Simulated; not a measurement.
**Simulated STM of Nb(310)**

What would an STM show on Nb(310) at several biases?

Main program and level: unnamed code; plane-wave DFT, PBEsol, built-in PAW, in the first sound run; inputs show where later runs differ.

### 1. The structure

The cell holds 9 atoms: 9 Nb. Cell: a = 3.300 Å, b = 5.472 Å, c = 25.348 Å, α = 90.0°, β = 90.0°, γ = 107.5°. Vacuum lies along c.

### 2. Relaxing the slab

The structure is relaxed first, because levels and dipoles at a surface follow the positions of the outer atoms.

input.yaml reads:

```yaml
crystal:
  lattice:
    - [3.3, 0.0, 0.0]
    - [-1.65, 5.21775814, 0.0]
    - [0.0, 0.0, 25.3484130228]
  atoms:
    - { symbol: Nb, position: [0.9, 0.8, 0.3353267123] }
    - { symbol: Nb, position: [0.2, 0.4, 0.3764950342] }
    - { symbol: Nb, position: [0.5, 0.0, 0.4176633561] }
    - { symbol: Nb, position: [0.8, 0.6, 0.4588316781] }
    - { symbol: Nb, position: [0.1, 0.2, 0.5] }
    - { symbol: Nb, position: [0.4, 0.8, 0.5411683219] }
    - { symbol: Nb, position: [0.7, 0.4, 0.5823366439] }
    - { symbol: Nb, position: [0.0, 0.0, 0.6235049658] }
    - { symbol: Nb, position: [0.3, 0.6, 0.6646732877] }
kpoints:
  mp_grid: { grid: [9, 6, 1] }
hamiltonian:
  xc: pbesol
scf:
  occupations: { method: fermi_dirac, width: 0.1 }
  convergence: { dr2_threshold: 1.0e-08 }
efield:
  axis: 3
  dipole_correction: true
  ramp_position: 0.97
  ramp_width: 0.06
relax:
  f_tol: 0.015
  max_steps: 90
  constraints: [{ sites: [0, 1, 2] }]
output:
  write_potential: true
  write_density: true
  volumetric_format: npy
```

Run with:

```bash
> dft run input.yaml --threads 4 --pin off --max-ram 6144MiB --backend cpu --events-out ev --progress --plain --runs-dir out
```

Numbers of over 12 decimals in the logs are rounded to 6 here.

Log:

```text
Warning: crystal.symmetry: narrowed to the stabiliser of the k-point mesh — unitary ops 2 → 1; excluded 1 operation that carries a point of the 9×6×1 mesh (shift [0, 0, 0]) off the mesh (the run samples exactly the mesh kpoints.mp_grid names, as under crystal.symmetry.detect: false, and its converged state has the mesh's symmetry, not the crystal's; ε∞, the Born charges and the force constants of a linear response (`dielectric:` by the response, `phonons.method: dfpt`) are averaged over those of the crystal's operations that the state keeps within a tolerance, where `mesh_tensors`, `unaveraged_element` or `gamma_mean_max_change_ev_ang2` stands beside them; [rest of the remark cut]
Engine: dft, x86_64-unknown-linux-gnu
Pseudopotentials: kind: paw
Pseudopotential: Nb, paw, valence charge 13, recommended cutoff 420 eV (normal), Nb.paw
Functional definition: PBEsol
  exchange = pbesol_x
  correlation = pbesol_c
Crystal: 9 atoms, lattice volume = 436.464 Å³
Basis set: ecut = 420 eV, 8569 PW (Γ), exchange–correlation on 48×80×360 points (8 copies of the dense FFT grid, shifted against one another)
Bands: 71, of which v1, the nominal top of the filled ones, is band 59 counted from 1 (58 counted from 0)
Symmetry: 1 space group operations
k-points: 28 of 54 (time reversal used)
Non-local potential: Nb, projectors of the file, l = 0: 3, l = 1: 2, l = 2: 2, l = 3: 1
PAW form: soft (Blöchl's): semilocal exchange-correlation on the pseudo side does not see the compensation charge
PAW frozen core: Nb, regenerated for the run's functional, and the local potential with it (the file was generated under x = pbe(κ = 0.804, μ = 0.219515), c = pbe(β = 0.066725))
PAW one-centre angular grid: Nb, 590 points (default); XC on 64 Gauss nodes
Initial density: superposition of atomic densities (neutral atoms: chi_scale 0, normalization atom), corrected by the library's trained network
Initial wavefunctions: pseudopotential atomic-orbital guess
Functional: x = pbesol(κ = 0.804, μ = 0.123457), c = pbesol(β = 0.046)
SCF iter   1: F=—  HF=-40453.257428 eV  |F-HF|=—  |Δ(HF+E_count)|=         —  Δρ=9.79e-3  dr2=7.35e0  ethr=1.77e-3  p=0.000 e·Å  D=6.57e-14 V/Å  ΔV_dip=-0.00 eV  dr2_dipole=5.98e-8  V_vac-E_F(+/−)=4.10/4.10 eV  ⟨swp⟩=10.0  Hψ=9514  notcnv=0
efield: sawtooth ramp at fractional position 0.9700 (set: `efield.ramp_position`, or a place that a band, a saddle search or an elastic batch's reference lends), width 0.0600; the density the first Hamiltonian is built on has a dipole p = 0.000 e·Å; the dipole correction subtracts the counter field D = 6.57e-14 V/Å, which shifts the + side's vacuum level by -0.00 eV against the − side's; the planar-averaged density in the ramp window peaks in size at 2.5e-5 e/Å³
preconditioner: auto → LDOS  [metal: Δε(μ)=0.010 eV  Ē_g=3.092 eV  σ=0.100 eV  W_gap=0.02  n_scr=74 (ndim 8)  ℏωp=11.9 eV  f_vac=0.538  D(μ)=11.84/eV (n_scr^D=74)  β→1.0]
SCF iter   2: F=—  HF=-40453.056769 eV  |F-HF|=—  |Δ(HF+E_count)|=   2.01e-1  Δρ=3.73e-3  dr2=4.25e-1  ethr=1.77e-3  p=-0.000 e·Å  D=-3.09e-6 V/Å  ΔV_dip=0.00 eV  dr2_dipole=3.99e-7  V_vac-E_F(+/−)=3.60/3.60 eV  ⟨swp⟩=2.9  Hψ=2596  notcnv=0
SCF iter   3: F=—  HF=-40453.040668 eV  |F-HF|=—  |Δ(HF+E_count)|=   1.61e-2  Δρ=9.06e-4  dr2=2.75e-2  ethr=3.63e-4  p=-0.000 e·Å  D=-3.94e-6 V/Å  ΔV_dip=0.00 eV  dr2_dipole=4.78e-7  V_vac-E_F(+/−)=3.70/3.70 eV  ⟨swp⟩=2.0  Hψ=2248  notcnv=0
SCF iter   4: F=—  HF=-40453.040654 eV  |F-HF|=—  |Δ(HF+E_count)|=   1.36e-5  Δρ=1.98e-4  dr2=4.77e-4  ethr=2.35e-5  p=-0.000 e·Å  D=-7.26e-6 V/Å  ΔV_dip=0.00 eV  dr2_dipole=2.04e-9  V_vac-E_F(+/−)=3.67/3.67 eV  ⟨swp⟩=1.9  Hψ=2249  notcnv=0
SCF iter   5: F=—  HF=-40453.040700 eV  |F-HF|=—  |Δ(HF+E_count)|=   4.61e-5  Δρ=7.07e-5  dr2=7.61e-5  ethr=4.08e-7  p=-0.000 e·Å  D=-1.20e-6 V/Å  ΔV_dip=0.00 eV  dr2_dipole=9.12e-10  V_vac-E_F(+/−)=3.66/3.66 eV  ⟨swp⟩=3.3  Hψ=3635  notcnv=0
SCF iter   6: F=—  HF=-40453.040715 eV  |F-HF|=—  |Δ(HF+E_count)|=   1.51e-5  Δρ=2.38e-5  dr2=7.83e-6  ethr=6.50e-8  p=-0.000 e·Å  D=-1.57e-6 V/Å  ΔV_dip=0.00 eV  dr2_dipole=1.88e-10  V_vac-E_F(+/−)=3.66/3.66 eV  ⟨swp⟩=2.2  Hψ=2881  notcnv=0
SCF iter   7: F=—  HF=-40453.040646 eV  |F-HF|=—  |Δ(HF+E_count)|=   6.92e-5  Δρ=5.91e-6  dr2=2.91e-7  ethr=6.69e-9  p=-0.000 e·Å  D=-1.18e-7 V/Å  ΔV_dip=0.00 eV  dr2_dipole=2.10e-15  V_vac-E_F(+/−)=3.66/3.66 eV  ⟨swp⟩=2.0  Hψ=2714  notcnv=0
SCF iter   8: F=—  HF=-40453.040646 eV  |F-HF|=—  |Δ(HF+E_count)|=   4.03e-7  Δρ=2.19e-6  dr2=5.35e-8  ethr=2.49e-10  p=-0.000 e·Å  D=-3.37e-7 V/Å  ΔV_dip=0.00 eV  dr2_dipole=3.19e-11  V_vac-E_F(+/−)=3.66/3.66 eV  ⟨swp⟩=2.9  Hψ=3815  notcnv=0
SCF iter   9: F=-40453.040647 eV  HF=-40453.040647 eV  |F-HF|=1.60e-9  |Δ(HF+E_count)|=   3.34e-8  Δρ=7.40e-7  dr2=5.76e-9  ethr=8.55e-12  p=0.000 e·Å  D=8.66e-8 V/Å  ΔV_dip=-0.00 eV  dr2_dipole=1.68e-12  V_vac-E_F(+/−)=3.66/3.66 eV  ⟨swp⟩=10.4  Hψ=14271  notcnv=0
SCF 1 converged in 9 iterations: F = -40453.040647 eV  dr2 = 5.76e-9
  greatest PAW one-centre occupation: 0.998 electrons in one spin orbital (limit 2), on the Nb atom at site 5 (counted from 0), in its partial waves of l = 0
relax step   1: F+E_penalty+E_count = -40453.04064653 eV  Δ(F+E_penalty+E_count) = +0.000e0 eV  max|allowed force component| = 1.924e0 eV/Å  Δτ_max = 0.0000 Å  (9 SCF iters, accepted)
Initial density: handed on by an earlier stage of this run
Initial wavefunctions: those handed on with the density
iter 1 solved again at ethr=1.49e-3 eV; its pass at ethr=3.10e-3 eV (dr2=1.74e0 eV) is discarded
SCF iter   1: F=—  HF=-40453.477572 eV  |F-HF|=—  |Δ(HF+E_count)|=         —  Δρ=9.70e-3  dr2=2.16e0  ethr=1.49e-3  p=0.000 e·Å  D=3.11e-9 V/Å  ΔV_dip=-0.00 eV  dr2_dipole=3.32e-1  V_vac-E_F(+/−)=3.67/3.67 eV  ⟨swp⟩=1.2  Hψ=6401  notcnv=0
efield: sawtooth ramp at fractional position 0.9700 (set: `efield.ramp_position`, or a place that a band, a saddle search or an elastic batch's reference lends), width 0.0600; the density the first Hamiltonian is built on has a dipole p = 0.000 e·Å; the dipole correction subtracts the counter field D = 3.11e-9 V/Å, which shifts the + side's vacuum level by -0.00 eV against the − side's; the planar-averaged density in the ramp window peaks in size at 7.1e-7 e/Å³
preconditioner: auto → LDOS  [metal: Δε(μ)=0.016 eV  Ē_g=3.075 eV  σ=0.100 eV  W_gap=0.04  n_scr=74 (ndim 8)  ℏωp=11.9 eV  f_vac=0.545  D(μ)=12.60/eV (n_scr^D=84)  β→1.0]
[...]
SCF iter   9: F=—  HF=-40453.411863 eV  |F-HF|=—  |Δ(HF+E_count)|=   2.31e-8  Δρ=2.34e-6  dr2=7.81e-8  ethr=9.94e-10  p=-0.012 e·Å  D=-5.16e-3 V/Å  ΔV_dip=0.13 eV  dr2_dipole=9.79e-10  V_vac-E_F(+/−)=3.79/3.66 eV  ⟨swp⟩=2.2  Hψ=3012  notcnv=0
SCF iter  10: F=-40453.411863 eV  HF=-40453.411863 eV  |F-HF|=7.59e-9  |Δ(HF+E_count)|=   7.91e-8  Δρ=8.06e-7  dr2=6.07e-9  ethr=8.55e-12  p=-0.013 e·Å  D=-5.18e-3 V/Å  ΔV_dip=0.13 eV  dr2_dipole=4.49e-12  V_vac-E_F(+/−)=3.79/3.66 eV  ⟨swp⟩=10.3  Hψ=14577  notcnv=0
SCF 3 converged in 10 iterations: F = -40453.411863 eV  dr2 = 6.07e-9
relax step   3: F+E_penalty+E_count = -40453.41186296 eV  Δ(F+E_penalty+E_count) = -5.954e-2 eV  max|allowed force component| = 1.559e-1 eV/Å  Δτ_max = 0.1944 Å  (10 SCF iters, accepted)
[...]
relax step   4: F+E_penalty+E_count = -40453.41703486 eV  Δ(F+E_penalty+E_count) = -5.172e-3 eV  max|allowed force component| = 4.563e-2 eV/Å  Δτ_max = 0.0405 Å  (9 SCF iters, accepted)
[...]
relax step   5: F+E_penalty+E_count = -40453.41911254 eV  Δ(F+E_penalty+E_count) = -2.078e-3 eV  max|allowed force component| = 4.037e-2 eV/Å  Δτ_max = 0.0696 Å  (9 SCF iters, accepted)
[...]
relax step   6: F+E_penalty+E_count = -40453.41951825 eV  Δ(F+E_penalty+E_count) = -4.057e-4 eV  max|allowed force component| = 2.692e-2 eV/Å  Δτ_max = 0.0304 Å  (8 SCF iters, accepted)
SCF iter   1: F=—  HF=-40453.420234 eV  |F-HF|=—  |Δ(HF+E_count)|=         —  Δρ=7.91e-4  dr2=3.04e-3  ethr=3.01e-5  p=-0.013 e·Å  D=-5.45e-3 V/Å  ΔV_dip=0.14 eV  dr2_dipole=4.77e-6  V_vac-E_F(+/−)=3.80/3.66 eV  ⟨swp⟩=2.0  Hψ=3497  notcnv=0
efield: sawtooth ramp at fractional position 0.9700 (set: `efield.ramp_position`, or a place that a band, a saddle search or an elastic batch's reference lends), width 0.0600; the density the first Hamiltonian is built on has a dipole p = -0.013 e·Å; the dipole correction subtracts the counter field D = -5.45e-3 V/Å, which shifts the + side's vacuum level by +0.14 eV against the − side's; the planar-averaged density in the ramp window peaks in size at 4.1e-7 e/Å³
preconditioner: auto → LDOS  [metal: Δε(μ)=0.007 eV  Ē_g=3.128 eV  σ=0.100 eV  W_gap=0.02  n_scr=74 (ndim 8)  ℏωp=11.9 eV  f_vac=0.551  D(μ)=12.33/eV (n_scr^D=84)  β→1.0]
SCF iter   2: F=—  HF=-40453.419723 eV  |F-HF|=—  |Δ(HF+E_count)|=   5.11e-4  Δρ=2.77e-4  dr2=5.49e-4  ethr=2.60e-6  p=-0.013 e·Å  D=-5.52e-3 V/Å  ΔV_dip=0.14 eV  dr2_dipole=8.84e-7  V_vac-E_F(+/−)=3.80/3.66 eV  ⟨swp⟩=2.0  Hψ=3654  notcnv=0
SCF iter   3: F=—  HF=-40453.419650 eV  |F-HF|=—  |Δ(HF+E_count)|=   7.28e-5  Δρ=9.36e-5  dr2=8.28e-5  ethr=4.69e-7  p=-0.013 e·Å  D=-5.49e-3 V/Å  ΔV_dip=0.14 eV  dr2_dipole=1.96e-7  V_vac-E_F(+/−)=3.80/3.66 eV  ⟨swp⟩=3.0  Hψ=3605  notcnv=0
SCF iter   4: F=—  HF=-40453.419634 eV  |F-HF|=—  |Δ(HF+E_count)|=   1.56e-5  Δρ=2.39e-5  dr2=3.27e-6  ethr=7.08e-8  p=-0.013 e·Å  D=-5.50e-3 V/Å  ΔV_dip=0.14 eV  dr2_dipole=1.76e-8  V_vac-E_F(+/−)=3.80/3.66 eV  ⟨swp⟩=2.8  Hψ=3437  notcnv=0
SCF iter   5: F=—  HF=-40453.419561 eV  |F-HF|=—  |Δ(HF+E_count)|=   7.32e-5  Δρ=6.65e-6  dr2=3.40e-7  ethr=2.80e-9  p=-0.013 e·Å  D=-5.50e-3 V/Å  ΔV_dip=0.14 eV  dr2_dipole=5.92e-9  V_vac-E_F(+/−)=3.80/3.66 eV  ⟨swp⟩=2.2  Hψ=3411  notcnv=0
SCF iter   6: F=—  HF=-40453.419561 eV  |F-HF|=—  |Δ(HF+E_count)|=   2.76e-7  Δρ=1.89e-6  dr2=3.08e-8  ethr=2.91e-10  p=-0.013 e·Å  D=-5.50e-3 V/Å  ΔV_dip=0.14 eV  dr2_dipole=4.26e-10  V_vac-E_F(+/−)=3.80/3.66 eV  ⟨swp⟩=2.5  Hψ=3346  notcnv=0
SCF iter   7: F=-40453.419561 eV  HF=-40453.419561 eV  |F-HF|=6.55e-10  |Δ(HF+E_count)|=   3.31e-8  Δρ=7.53e-7  dr2=7.60e-9  ethr=8.55e-12  p=-0.013 e·Å  D=-5.50e-3 V/Å  ΔV_dip=0.14 eV  dr2_dipole=1.08e-9  V_vac-E_F(+/−)=3.80/3.66 eV  ⟨swp⟩=10.1  Hψ=14216  notcnv=0
SCF 7 converged in 7 iterations: F = -40453.419561 eV  dr2 = 7.60e-9
relax step   7: F+E_penalty+E_count = -40453.41956144 eV  Δ(F+E_penalty+E_count) = -4.319e-5 eV  max|allowed force component| = 1.316e-2 eV/Å  Δτ_max = 0.0129 Å  (7 SCF iters, accepted)
NSCF: frozen V_eff on 28 k-points
the band table was solved once a step of the walk had ended and its energy, with any forces and stress, was formed, with the checks that follow a solve (9236 applications of the Hamiltonian). They found nothing against the state; the energy, forces and stress were not computed again (output.eigenvalues in the input reference)
WARN: The output density's exchange-correlation potential varies sharply where the density is thin. Do not read a vacuum level from v_tot or v_xc, or from such a field of the output density. On a cell that repeats whose density bears no net charge and no dipole along the vacuum's axis use v_es (v_loc + v_h of the components); under efield.dipole_correction with no amplitude use v_es + v_field, which holds any externa [...]
SCF converged after 7 iterations
Free energy (F): -40453.419561 eV
Harris-Foulkes:  -40453.419561 eV  (|F-HF|=6.55e-10)
Internal energy: -40453.019909 eV  (E = F + TS)
E sigma→0 (E₀):  -40453.219735 eV
Entropy (-TS):   -0.399653 eV (-44.406 meV/atom)
Fermi energy:    4.365840 eV
Dipole field:    D = -0.005474 V/Å  (p = -0.013203 e·Å, saw-weighted, corrected)
Work function:   Φ+ = 3.7959 eV   Φ− = 3.6571 eV
Levels:          The Fermi level and band energies are counted from a zero that moves with the ramp; work functions are not
--- Per-component energies (eV) ---
  E_band       = -2190.824717
  E_kinetic    = 3547.441792
  E_local      = -130814.836937  (includes V_loc(G=0)·N_el)
  E_nonlocal   = 1100.854841
  E_hartree    = 63430.403020
  E_xc         = -1562.964133
  E_vxc        = -1902.776942  (∫ρ·V_xc dr)
  E_paw        = -27161.528007  (= ΣΔE_a)
  E_vpaw       = -982.244826  (= ΣTr[D̂ρ^β])
  E_aug_tail   = 0.000054  (compensation charges beyond the density's cutoff)
  E_efield     = 0.000036  (sawtooth field / dipole correction)
  E_vefield    = -0.059557  (∫n·V_field dr)
  E_ewald      = 51005.911045
  E_core_change = 1.698380  (= ΣΔE_core)
  E_smearing   = -0.399653  (= −TS)
  E_closure    = 0.000000  (closes the sum)
  Σ components = -40453.419561   (vs F -40453.419561, Δ=0.00e0)
--- Forces (eV/Å), atoms counted from 1 ---
  atom   1  Nb    -0.00145897    -0.15499194     1.73331091
  atom   2  Nb    -0.00116708     0.53854768    -0.51975655
  atom   3  Nb     0.00235907    -0.37596422    -1.22054480
  atom   4  Nb     0.00029899    -0.00409600     0.00272388
  atom   5  Nb    -0.00003216    -0.00115838     0.00732876
  atom   6  Nb     0.00005169     0.01090426    -0.00936363
  atom   7  Nb    -0.00021488    -0.01010641     0.01316455
  atom   8  Nb     0.00023271     0.00847316    -0.00056911
  atom   9  Nb    -0.00006926    -0.01157996    -0.00634100
  max |Σ_I F_I| component: 4.70e-5 eV/Å
--- Band table (eV; the first three rows and the last of 28) ---
  k-point 0: bands = [... 55 lower, 4.2905, 4.2950, 4.3849, 4.5828, 4.6726, 4.7198, 5.0790, 5.0847, ... 8 higher]
  k-point 1: bands = [... 55 lower, 4.3387, 4.4228, 4.5059, 4.6138, 4.6766, 4.9131, 5.0851, 5.1762, ... 8 higher]
  k-point 2: bands = [... 55 lower, 4.2044, 4.2327, 4.3549, 4.4615, 4.6083, 4.9510, 5.1105, 5.3140, ... 8 higher]
  k-point 27: bands = [... 55 lower, 3.9417, 4.2423, 4.2881, 4.4330, 4.5657, 4.9897, 5.1530, 5.4175, ... 8 higher]
--- Relaxed structure (7 steps of the walk, 7 accepted, 0 SCFs on fresh bases) ---
  F+E_penalty+E_count = -40453.41956144 eV   max|allowed force component| = 1.316e-2 eV/Å
  atoms:
    - { symbol: Nb, position: [0.900000, 0.8, 0.3353267123] }
    - { symbol: Nb, position: [0.2, 0.4, 0.376495] }
    - { symbol: Nb, position: [0.5, 0.0, 0.4176633561] }
    - { symbol: Nb, position: [0.801799, 0.603518, 0.454789] }
    - { symbol: Nb, position: [0.101643, 0.202886, 0.496865] }
    - { symbol: Nb, position: [0.397543, 0.794292, 0.538622] }
    - { symbol: Nb, position: [0.697031, 0.393160, 0.578535] }
    - { symbol: Nb, position: [-0.011143, -0.023834, 0.618893] }
    - { symbol: Nb, position: [0.293152, 0.584629, 0.649752] }
```

The job ended after 2.2 min (4 threads of Intel Xeon Platinum 8259CL at 2.50GHz (Skylake/Cascade Lake), shared host; peak memory 1.4 GiB; 8.3 min of CPU time).

Relaxation path:

| step | energy less that of the first step (eV) | largest force component (eV/Å) |
| --- | --- | --- |
| 1 | 0.0000 | 1.9242 |
| 2 | -0.3117 | 0.3332 |
| 3 | -0.3712 | 0.1559 |
| 4 | -0.3764 | 0.0456 |
| 5 | -0.3785 | 0.0404 |
| 6 | -0.3789 | 0.0269 |
| 7 | -0.3789 | 0.0132 |

The atoms that moved most (Å):

| atom | dx | dy | dz | length |
| --- | --- | --- | --- | --- |
| Nb9 | 0.003 | -0.080 | -0.378 | 0.387 |
| Nb8 | 0.003 | -0.124 | -0.117 | 0.171 |
| Nb4 | 0.000 | 0.018 | -0.102 | 0.104 |
| Nb7 | 0.001 | -0.036 | -0.096 | 0.103 |
| Nb5 | 0.001 | 0.015 | -0.079 | 0.081 |
| Nb6 | 0.001 | -0.030 | -0.065 | 0.071 |

Final coordinates:

```cif
data_structure
_symmetry_space_group_name_H-M 'P 1'
_symmetry_Int_Tables_number 1
_cell_length_a 3.3000
_cell_length_b 5.4724
_cell_length_c 25.3484
_cell_angle_alpha 90.000
_cell_angle_beta 90.000
_cell_angle_gamma 107.548
_cell_volume 436.46
loop_
_atom_site_label
_atom_site_type_symbol
_atom_site_fract_x
_atom_site_fract_y
_atom_site_fract_z
_atom_site_occupancy
Nb1 Nb 0.90000 0.80000 0.33533 1
Nb2 Nb 0.20000 0.40000 0.37650 1
Nb3 Nb 0.50000 0.00000 0.41766 1
Nb4 Nb 0.80180 0.60352 0.45479 1
Nb5 Nb 0.10164 0.20289 0.49686 1
Nb6 Nb 0.39754 0.79429 0.53862 1
Nb7 Nb 0.69703 0.39316 0.57853 1
Nb8 Nb 0.98886 0.97617 0.61889 1
Nb9 Nb 0.29315 0.58463 0.64975 1
```

This step gave:

- energy at zero smearing: -40453.2197 eV
- work function, upper face: 3.796 eV
- work function, lower face: 3.657 eV
- dipole along the normal: -0.01320 e·Å
- step between the vacuum levels: 0.1387 eV

The relaxation took 7 steps and lowered the energy by 0.38 eV; the largest force on the free atoms ends at 0.013 eV/Å.

The work function of the upper face is 3.80 eV.

[end of part 1 of 4]

[Logs are printed without paths, hosts, clocks, repeated set-up lines and the standing remarks that a program may print on its own settings, such as how far it seeks lower states.]

[Hosts, paths, dates, database ids (printed as entryN), source tags and the programs' standing remarks are cut or masked in the printed files.]
